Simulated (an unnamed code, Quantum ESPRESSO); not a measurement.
# 2H-WSSe, 1 layer: the dipole at a withheld member of a series

**Set-up.** Quantum ESPRESSO 7.5, PBE, GBRV ultrasoft. Cell and atoms are relaxed without a field with a D3(BJ) correction and then held. Sawtooth field with dipole correction, 17 Å of vacuum in the starting cell, Fermi-Dirac smearing of 0.002 Ry; bands along a path at each field. The series steps the field along the normal.

| field along the normal | dipole (e Å) |
| --- | --- |
| 0 V/Å | −0.0367 |
| 0.05 V/Å | −0.0233 |
| 0.1 V/Å | −0.0100 |
| 0.2 V/Å | 0.0166 |
| 0.3 V/Å | 0.0433 |

To predict: What is the dipole at 0.4 V/Å?

By hand: The rows at 0.2 V/Å and 0.3 V/Å give a slope of (0.0433 − (0.0166))/(0.3 − (0.2)) = 0.267, so a straight line gives 0.0700 e Å. A parabola through these and the row at 0.1 V/Å gives 0.0701 e Å.

**The withheld run.** 0.0700 e Å. The line misses by 0.0000 and the parabola by +0.0001 e Å. Both misses are under 5 % of the step from the nearer row.

**Limits.** Ions are held; semilocal gaps are too small; in strong fields empty levels can belong to the vacuum; one stacking. Members without a usable value, or on the other side of zero field or charge, are not listed.

Measured cost of this study's runs, whether or not they are used above (PBE, WSeS, 3 atoms), all on 4 MPI ranks of Arm Neoverse V2, shared host:

| program | run | k-mesh | cutoff | runs | wall time |
| --- | --- | --- | --- | --- | --- |
| Quantum ESPRESSO's pw.x | SCF | 12×12×1 | 40 Ry | 11 | 32 to 41 s each |
| Quantum ESPRESSO's pp.x | post-processing | – | – | 11 | 1.1 to 1.2 s each |
| Quantum ESPRESSO's pw.x | bands at fixed density | – | 40 Ry | 11 | 15 to 16 s each |

Each time is that of one step. Some steps read the files of earlier runs, which need not all be listed here.
